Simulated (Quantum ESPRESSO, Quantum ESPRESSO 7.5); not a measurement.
## Thickness dependence of 1T-TiSe2

Aim: screening, gap and ionisation potential of 1T-TiSe2 against the number of layers.

Program: Quantum ESPRESSO 7.5. Level of theory: plane-wave DFT, PBE, GBRV ultrasoft pseudopotentials (geometry by pw.x at PBE-D3(BJ), GBRV ultrasoft). Results are calculated unless marked as measured.

## 1. Starting point

The cell holds 3 atoms: 2 Se and 1 Ti. Cell: a = 3.540 Å, b = 3.540 Å, c = 20.405 Å, α = 90.0°, β = 90.0°, γ = 120.0°. It derives from TiSe2. Vacuum lies along c.

## 2. Variable-cell relaxation, 1 layer

Cell and atoms are relaxed with a D3(BJ) correction; only the in-plane cell moves (cell_dofree = 2Dxy), and the cutoff is raised for the stress.

Input file n1.relax.in:

```
&control
  prefix = 'n1.relax'
  outdir = './out'
  pseudo_dir = './pseudo'
  nstep = 50
  forc_conv_thr = 0.0004
  calculation = 'vc-relax'
  etot_conv_thr = 1e-06
/
&system
  ibrav = 0
  nat = 3
  ntyp = 2
  ecutwfc = 50
  ecutrho = 250
  vdw_corr = 'grimme-d3'
  dftd3_version = 4
  occupations = 'smearing'
  smearing = 'fd'
  degauss = 0.004
/
&electrons
  conv_thr = 1e-09
  mixing_beta = 0.4
  electron_maxstep = 120
  mixing_mode = 'plain'
/
&ions
/
&cell
  cell_dofree = '2Dxy'
  press_conv_thr = 0.3
/
ATOMIC_SPECIES
  Se  78.9710  se_pbe_v1.uspp.F.UPF
  Ti  47.8670  ti_pbe_v1.4.uspp.F.UPF
CELL_PARAMETERS angstrom
  3.54000000000000 0.00000000000000 0.00000000000000
  -1.77000000000000 3.06572992939691 0.00000000000000
  0.00000000000000 0.00000000000000 20.40493759120487
ATOMIC_POSITIONS crystal
  Se  0.666666666667 0.333333333333 0.416565841577
  Ti  0.000000000000 0.000000000000 0.500000000000
  Se  0.333333333333 0.666666666667 0.583434158423
K_POINTS automatic
  12 12 1 0 0 0
```

On the command line:

```
OMP_NUM_THREADS=1 mpirun -n 4 pw.x -nk 4 -in n1.relax.in > n1.relax.out
```

The program printed:

```text
Program PWSCF v.7.5 starts
[citation notice left out]

     Parallel version (MPI & OpenMP), running on       4 processor cores
     Number of MPI processes:                 4
     Threads/MPI process:                     1

     MPI processes distributed on     1 nodes
[...]
Current dimensions of program PWSCF are:
     Max number of different atomic species (ntypx) = 10
     Max number of k-points (npk) =  40000
     Max angular momentum in pseudopotentials (lmaxx) =  4
     Message from routine setup:
     using ibrav=0 with symmetry is DISCOURAGED, use correct ibrav instead

     K-points division:     npool     =       4
     Subspace diagonalization in iterative solution of the eigenvalue problem:
     a serial algorithm will be used

     G-vector sticks info
     --------------------
     sticks:   dense  smooth     PW     G-vecs:    dense   smooth      PW
     Sum         769     613    187                99819    71165   11549

     Using Slab Decomposition

     bravais-lattice index     =            0
     lattice parameter (alat)  =       6.6896  a.u.
     unit-cell volume          =    1494.4075 (a.u.)^3
     number of atoms/cell      =            3
     number of atomic types    =            2
     number of electrons       =        24.00
     number of Kohn-Sham states=           16
     kinetic-energy cutoff     =      50.0000  Ry
     charge density cutoff     =     250.0000  Ry
     scf convergence threshold =      1.0E-09
     mixing beta               =       0.4000
     number of iterations used =            8  plain     mixing
     energy convergence thresh.=      1.0E-06
     force convergence thresh. =      4.0E-04
     press convergence thresh. =      3.0E-01
     Exchange-correlation=  SLA  PW   PBX  PBC
                           (   1   4   3   4   0   0   0)
     nstep                     =           50

     celldm(1)=   6.689630  celldm(2)=   0.000000  celldm(3)=   0.000000
     celldm(4)=   0.000000  celldm(5)=   0.000000  celldm(6)=   0.000000

     crystal axes: (cart. coord. in units of alat)
               a(1) = (   1.000000   0.000000   0.000000 )
               a(2) = (  -0.500000   0.866025   0.000000 )
               a(3) = (   0.000000   0.000000   5.764107 )

     reciprocal axes: (cart. coord. in units 2 pi/alat)
               b(1) = (  1.000000  0.577350 -0.000000 )
               b(2) = (  0.000000  1.154701  0.000000 )
               b(3) = (  0.000000 -0.000000  0.173487 )

     PseudoPot. # 1 for Se read from file:
     ./pseudo/se_pbe_v1.uspp.F.UPF
     Pseudo is Ultrasoft + core correction, Zval =  6.0
     Generated by new atomic code, or converted to UPF format
     Using radial grid of  877 points,  6 beta functions with:
                l(1) =   0
                l(2) =   0
                l(3) =   1
                l(4) =   1
                l(5) =   2
                l(6) =   2
     Q(r) pseudized with  8 coefficients,  rinner =    1.300   1.300   1.300
                                                       1.300   1.300

     PseudoPot. # 2 for Ti read from file:
     ./pseudo/ti_pbe_v1.4.uspp.F.UPF
     Pseudo is Ultrasoft + core correction, Zval = 12.0
     Generated by new atomic code, or converted to UPF format
     Using radial grid of  851 points,  6 beta functions with:
                l(1) =   0
                l(2) =   0
                l(3) =   1
                l(4) =   1
                l(5) =   2
                l(6) =   2
     Q(r) pseudized with  6 coefficients,  rinner =    1.000   1.000   1.000
                                                       1.000   1.000

     atomic species   valence    mass     pseudopotential
     Se                6.00    78.97100     Se( 1.00)
     Ti               12.00    47.86700     Ti( 1.00)

     12 Sym. Ops., with inversion, found

   Cartesian axes

     site n.     atom                  positions (alat units)
         1        Se     tau(   1) = (   0.5000000   0.2886751   2.4011299  )
         2        Ti     tau(   2) = (   0.0000000   0.0000000   2.8820533  )
         3        Se     tau(   3) = (  -0.0000000   0.5773503   3.3629767  )

     --------------------------------------------
     DFT-D3 Dispersion Correction (3-body terms):
     --------------------------------------------
       Reference C6 values for interpolation:

         atom   Coordination number   C6
         Ti         0.000          2723.84
         Ti         1.830           604.00
         Ti         3.868           643.18
         Se         0.000           427.35
         Se         0.990           427.57
         Se         1.981           421.05

       Values used:

         atom   Coordination number  R0_AB[au]  C6      C8
         Se         3.238            3.332    421.05  29958.36
         Ti         6.941            3.557    643.18  76289.64
         Se         3.238            3.332    421.05  29958.36

         Molecular C6 ( Ry / a.u.^6 ) =      4384.84

     number of k points=    19  Fermi-Dirac smearing, width (Ry)=  0.0040
                       cart. coord. in units 2pi/alat
        k(    1) = (   0.0000000   0.0000000   0.0000000), wk =   0.0138889
        k(    2) = (   0.0000000   0.0962250   0.0000000), wk =   0.0833333
        k(    3) = (   0.0000000   0.1924501   0.0000000), wk =   0.0833333
        k(    4) = (   0.0000000   0.2886751   0.0000000), wk =   0.0833333
        k(    5) = (   0.0000000   0.3849002   0.0000000), wk =   0.0833333
        k(    6) = (   0.0000000   0.4811252   0.0000000), wk =   0.0833333
        k(    7) = (   0.0000000  -0.5773503   0.0000000), wk =   0.0416667
        k(    8) = (   0.0833333   0.1443376   0.0000000), wk =   0.0833333
        k(    9) = (   0.0833333   0.2405626   0.0000000), wk =   0.1666667
        k(   10) = (   0.0833333   0.3367877   0.0000000), wk =   0.1666667
[...]
k(   19) = (   0.3333333   0.5773503   0.0000000), wk =   0.0277778

     Dense  grid:    99819 G-vectors     FFT dimensions: (  36,  36, 200)

     Smooth grid:    71165 G-vectors     FFT dimensions: (  32,  32, 180)

     Estimated max dynamical RAM per process >     164.74 MB

     Estimated total dynamical RAM >     585.83 MB

     Initial potential from superposition of free atoms

     starting charge      22.9998, renormalised to      24.0000

     negative rho (up, down):  2.010E-03 0.000E+00
     Starting wfcs are   18 randomized atomic wfcs

     total cpu time spent up to now is        1.5 secs

     per-process dynamical memory:    84.3 Mb

     Self-consistent Calculation

[...]
estimated scf accuracy    <       0.00134401 Ry

[...]
iteration #  7     ecut=    50.00 Ry     beta= 0.40
[...]
negative rho (up, down):  1.851E-03 0.000E+00

[...]
End of self-consistent calculation

[...]
the Fermi energy is    -1.4003 ev

!    total energy              =    -206.76306933 Ry
     estimated scf accuracy    <          7.4E-10 Ry
     smearing contrib. (-TS)   =      -0.00063471 Ry
     internal energy E=F+TS    =    -206.76243461 Ry

     The total energy is F=E-TS. E is the sum of the following terms:
     one-electron contribution =    -801.77601790 Ry
     hartree contribution      =     401.01631778 Ry
     xc contribution           =     -77.36069741 Ry
     ewald contribution        =     271.42267511 Ry
     DFT-D3 Dispersion         =      -0.06471219 Ry

     convergence has been achieved in   7 iterations

     negative rho (up, down):  1.851E-03 0.000E+00

     Forces acting on atoms (cartesian axes, Ry/au):

     atom    1 type  1   force =     0.00000000   -0.00000000    0.03323287
     atom    2 type  2   force =     0.00000000    0.00000000    0.00000000
     atom    3 type  1   force =     0.00000000   -0.00000000   -0.03323287

     Total force =     0.046998     Total SCF correction =     0.000011

     Computing stress (Cartesian axis) and pressure

     negative rho (up, down):  1.851E-03 0.000E+00
          total   stress  (Ry/bohr**3)                   (kbar)     P=      -15.06
  -0.00008347   0.00000000   0.00000000          -12.28        0.00        0.00
   0.00000000  -0.00008347   0.00000000            0.00      -12.28        0.00
  -0.00000000  -0.00000000  -0.00014014           -0.00       -0.00      -20.62

     Energy error            =      6.3E-03 Ry
     Gradient error          =      3.3E-02 Ry/Bohr
     Cell gradient error     =      1.2E+01 kbar

     number of scf cycles    =   3
     number of bfgs steps    =   2

     enthalpy           old  =    -206.7568037700 Ry
     enthalpy           new  =    -206.7630693279 Ry

     CASE: enthalpy          _new < enthalpy          _old

     new trust radius        =       0.0958159973 bohr
     new conv_thr            =       0.0000000008 Ry

     new unit-cell volume =   1455.01397 a.u.^3 (   215.61083 Ang^3 )
     density =      1.58505 g/cm^3

CELL_PARAMETERS (angstrom)
   3.493030117   0.000000000   0.000000000
  -1.746515059   3.025052818   0.000000000
   0.000000000   0.000000000  20.404937591

ATOMIC_POSITIONS (crystal)
Se               0.6666666667        0.3333333333        0.4222132762
Ti               0.0000000000       -0.0000000000        0.5000000000
Se               0.3333333333        0.6666666667        0.5777867238

[...]
NEW-OLD atomic charge density approx. for the potential
     New effective cutoffs (rho, wfc):  256.60   51.35

     negative rho (up, down):  1.849E-03 0.000E+00

     total cpu time spent up to now is       53.7 secs

     per-process dynamical memory:    90.3 Mb

[...]
!    total energy              =    -206.76832739 Ry
[...]
Total force =     0.015188     Total SCF correction =     0.000004
[...]
number of bfgs steps    =   3
[...]
new trust radius        =       0.0463252381 bohr
[...]
!    total energy              =    -206.76889496 Ry
[...]
Total force =     0.001604     Total SCF correction =     0.000006
[...]
number of bfgs steps    =   4
[...]
new trust radius        =       0.0042241444 bohr
[...]
!    total energy              =    -206.76890033 Ry
[...]
Total force =     0.000056     Total SCF correction =     0.000001
[...]
number of bfgs steps    =   5
[...]
new trust radius        =       0.0001899991 bohr
[...]
!    total energy              =    -206.76890038 Ry
[...]
Total force =     0.000088     Total SCF correction =     0.000002
[...]
Self-consistent Calculation

     iteration #  1     ecut=    50.00 Ry     beta= 0.40
     Davidson diagonalization with overlap
     ethr =  1.00E-06,  avg # of iterations = 13.1

     negative rho (up, down):  1.873E-03 0.000E+00

     total cpu time spent up to now is      117.1 secs

     total energy              =    -206.63944969 Ry
     estimated scf accuracy    <       0.40418099 Ry

[...]
iteration # 14     ecut=    50.00 Ry     beta= 0.40
[...]
negative rho (up, down):  1.912E-03 0.000E+00

[...]
End of self-consistent calculation

          k = 0.0000 0.0000 0.0000 (  8661 PWs)   bands (ev):

   -58.8345 -35.0655 -35.0456 -35.0456 -15.0415 -14.1299  -5.9057  -3.3819
    -3.3819  -2.8364  -0.7707  -0.7707  -0.6843  -0.6843  -0.5102   2.3009

          k =-0.0000 0.0978 0.0000 (  8687 PWs)   bands (ev):

   -58.8339 -35.0641 -35.0525 -35.0472 -14.9643 -14.0916  -5.8102  -3.7631
    -3.3624  -2.5470  -1.6118  -1.2722  -0.6669  -0.2264  -0.1585   1.9012

          k =-0.0000 0.1956 0.0000 (  8665 PWs)   bands (ev):

   -58.8322 -35.0713 -35.0599 -35.0514 -14.7431 -13.9836  -5.5383  -4.3241
    -3.3257  -2.8496  -2.3017  -1.7546  -0.7915   0.1074   0.1186   1.3691

          k =-0.0000 0.2934 0.0000 (  8661 PWs)   bands (ev):

   -58.8300 -35.0967 -35.0572 -35.0543 -14.4119 -13.8274  -5.1692  -4.8452
    -4.0479  -3.3308  -2.4263  -2.0870  -1.0074   0.2487   0.2859   1.3557

          k =-0.0000 0.3911 0.0000 (  8641 PWs)   bands (ev):

   -58.8277 -35.1220 -35.0630 -35.0487 -14.0369 -13.6588  -5.5223  -5.0805
    -4.4661  -3.4156  -2.8161  -2.2324  -1.2014   0.2366   0.4349   1.7794

          k =-0.0000 0.4889 0.0000 (  8618 PWs)   bands (ev):

   -58.8260 -35.1405 -35.0672 -35.0447 -13.7270 -13.5222  -6.1843  -5.3625
    -4.1467  -3.5204  -3.1449  -2.2630  -1.3217   0.2000   0.5479   2.1512

[...]
the Fermi energy is    -1.3141 ev

!    total energy              =    -206.76889614 Ry
     estimated scf accuracy    <          2.2E-12 Ry
     smearing contrib. (-TS)   =      -0.00069339 Ry
     internal energy E=F+TS    =    -206.76820275 Ry

     The total energy is F=E-TS. E is the sum of the following terms:
     one-electron contribution =    -828.55803195 Ry
     hartree contribution      =     414.49443110 Ry
     xc contribution           =     -77.47221409 Ry
     ewald contribution        =     284.83457799 Ry
     DFT-D3 Dispersion         =      -0.06696580 Ry

     convergence has been achieved in  14 iterations

     negative rho (up, down):  1.912E-03 0.000E+00

     Forces acting on atoms (cartesian axes, Ry/au):

     atom    1 type  1   force =     0.00000000    0.00000000   -0.00005514
     atom    2 type  2   force =     0.00000000   -0.00000000    0.00000000
     atom    3 type  1   force =     0.00000000    0.00000000    0.00005514

     Total force =     0.000078     Total SCF correction =     0.000002

     Computing stress (Cartesian axis) and pressure

     negative rho (up, down):  1.912E-03 0.000E+00
          total   stress  (Ry/bohr**3)                   (kbar)     P=       -0.07
  -0.00000068   0.00000000   0.00000000           -0.10        0.00        0.00
  -0.00000000  -0.00000068   0.00000000           -0.00       -0.10        0.00
   0.00000000   0.00000000  -0.00000013            0.00        0.00       -0.02

[...]
=------------------------------------------------------------------------------=
   JOB DONE.
=------------------------------------------------------------------------------=
```

It took 2.3 min on 4 MPI ranks of Arm Neoverse V1, shared host; peak memory 0.76 GiB.

Step by step:

| step | energy less that of the first step (eV) | largest force (eV/Å) | volume (Å³) |
| --- | --- | --- | --- |
| 1 | 0.0000 | 1.4930 | 221.45 |
| 2 | -0.1007 | 1.2023 | 219.92 |
| 3 | -0.1860 | 0.8545 | 218.21 |
| 4 | -0.2575 | 0.2761 | 215.61 |
| 5 | -0.2652 | 0.0292 | 214.33 |
| 6 | -0.2653 | 0.0010 | 214.44 |
| 7 | -0.2653 | 0.0016 | 214.43 |
| 8 | -0.2652 | 0.0014 | 214.43 |

| cell as run | before | after | change |
| --- | --- | --- | --- |
| a (Å) | 3.540 | 3.483 | -1.6 % |
| b (Å) | 3.540 | 3.483 | -1.6 % |

The atoms that moved most (Å, along periodic axes as changes of fractional coordinates times the final cell, across vacuum about the mean position):

| atom | dx | dy | dz | length |
| --- | --- | --- | --- | --- |
| Se3 | 0.000 | 0.000 | -0.138 | 0.138 |
| Se1 | 0.000 | 0.000 | 0.138 | 0.138 |

The relaxed structure:

```
CELL_PARAMETERS angstrom
3.48345 0.00000 0.00000
-1.74172 3.01676 0.00000
0.00000 0.00000 20.40494
ATOMIC_POSITIONS crystal
Se 0.66667 0.33333 0.42331
Ti 0.00000 0.00000 0.50000
Se 0.33333 0.66667 0.57669
```

 The last row is no step: it is a fresh SCF in the final cell with a new plane-wave basis, +0 meV from the row before.

Read from the output:

```
free energy             : -2813.2341 eV
energy at zero smearing : -2813.2294 eV
Fermi energy            : -1.314 eV
```

(Part 1 of 7 ends here.)

[Logs are printed without paths, hosts, clocks, repeated set-up lines and the standing remarks that a program may print on its own settings, such as how far it seeks lower states.]

[Hosts, paths, dates, database ids (printed as entryN), source tags and the programs' standing remarks are cut or masked in the printed files.]

[Maps of the electrostatic potential energy from the unnamed code leave out the sawtooth potential of an applied field or a dipole correction, so their vacuum need not be flat; planar profiles and work functions include it.]
